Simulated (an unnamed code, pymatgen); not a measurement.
# An unknown phase: cell and symmetry from its lines

Radiation: neutrons of λ = 1 Å. One phase. It contains Bi, Pb and Rb.

Calculated pattern (pymatgen): kinematic powder neutron diffraction, constant wavelength, bound coherent scattering lengths of natural elements, Lorentz factor 1/(sin² θ cos θ), nuclear scattering alone, no thermal factor. Listed are lines of intensity 0.5 or more between 2° and 30°, the first 20.

| 2θ (°) | I |
| --- | --- |
| 5.196 | 11.2 |
| 10.402 | 6.6 |
| 11.801 | 12.6 |
| 14.864 | 34.8 |
| 14.996 | 0.8 |
| 15.630 | 5.5 |
| 15.881 | 36.9 |
| 18.285 | 44.6 |
| 18.916 | 10.1 |
| 21.269 | 84.2 |
| 21.726 | 100.0 |
| 21.909 | 2.6 |
| 23.475 | 20.7 |
| 23.730 | 5.2 |
| 24.391 | 6.0 |
| 25.815 | 5.2 |
| 26.049 | 23.3 |
| 26.197 | 3.5 |
| 26.504 | 7.8 |
| 28.327 | 0.6 |

Q: What are the crystal system, the lattice parameters and the possible space groups?

The lines index on tetragonal axes, where 1/d² = (h² + k²)/a² + l²/c². Least squares over the listed lines gives 1/a² = 0.034057 and 1/c² = 0.008217 Å⁻².

| 2θ (°) | 1/d² obs | hkl | 1/d² calc |
| --- | --- | --- | --- |
| 5.196 | 0.00822 | 001 | 0.00822 |
| 10.402 | 0.03287 | 002 | 0.03287 |
| 11.801 | 0.04227 | 101 | 0.04227 |
| 14.864 | 0.06693 | 102 | 0.06693 |
| 14.996 | 0.06811 | 110 | 0.06811 |
| 15.630 | 0.07396 | 003 | 0.07396 |
| 15.881 | 0.07634 | 111 | 0.07633 |
| 18.285 | 0.10098 | 112 | 0.10098 |
| 18.916 | 0.10801 | 103 | 0.10801 |
| 21.269 | 0.13622 | 200 | 0.13623 |
| 21.726 | 0.14207 | 113 | 0.14207 |
| 21.909 | 0.14444 | 201 | 0.14445 |
| 23.475 | 0.16553 | 104 | 0.16554 |
| 23.730 | 0.16910 | 202 | 0.16910 |
| 24.391 | 0.17850 | 211 | 0.17850 |
| 25.815 | 0.19959 | 114 | 0.19959 |
| 26.049 | 0.20316 | 212 | 0.20316 |
| 26.197 | 0.20544 | 005 | 0.20543 |
| 26.504 | 0.21019 | 203 | 0.21019 |
| 28.327 | 0.23949 | 105 | 0.23949 |

Cell: a = 5.4187 Å, c = 11.0315 Å; volume 323.9 Å³.

In the true structure no condition holds for general hkl: the lattice is primitive. The space group sets no further condition on zones or rows. Absences alone leave P4, P-4, P4/m, P422, P4mm, P-42m, P-4m2 and P4/mmm; intensities must choose among them. The listed lines don't settle it: they also obey conditions that the true group lacks (for one, hk0: h+k=2n), since the lines that break them are weak, overlapped or out of range. Groups such as P4/n, P4/nmm, P42_12 and P-42_1m, each with conditions of its own, can't be excluded from this list.

The lines alone don't give the cell's content. In the model, 1 formula unit of RbBi3Pb4 fills the cell, 40.5 Å³ a site, density 7.90 g/cm³.

The structure behind the pattern is RbBi₃Pb₄ in P4/mmm (no. 123):

| site | atom | x | y | z |
| --- | --- | --- | --- | --- |
| 1a | Bi | 0 | 0 | 0 |
| 2h | Bi | 1/2 | 1/2 | 0.6581 |
| 4i | Pb | 1/2 | 0 | 0.8240 |
| 1b | Rb | 0 | 0 | 1/2 |

The structure is made up (other elements in a known structure type) and was relaxed with DFT (PBE) in that symmetry; it need not be stable.

Run times and hardware (RbBi3Pb4), all on 4 threads of Arm Neoverse V2, shared host:

| program | run | level | atoms | k-mesh | cutoff | wall time |
| --- | --- | --- | --- | --- | --- | --- |
| pymatgen | neutron powder pattern | – | – | – | – | 1.4 s |
| unnamed code | cell relaxation | PBE | 8 | 6×6×3 | 420 eV | 54 s |

[A formula made up here can match a known compound.]
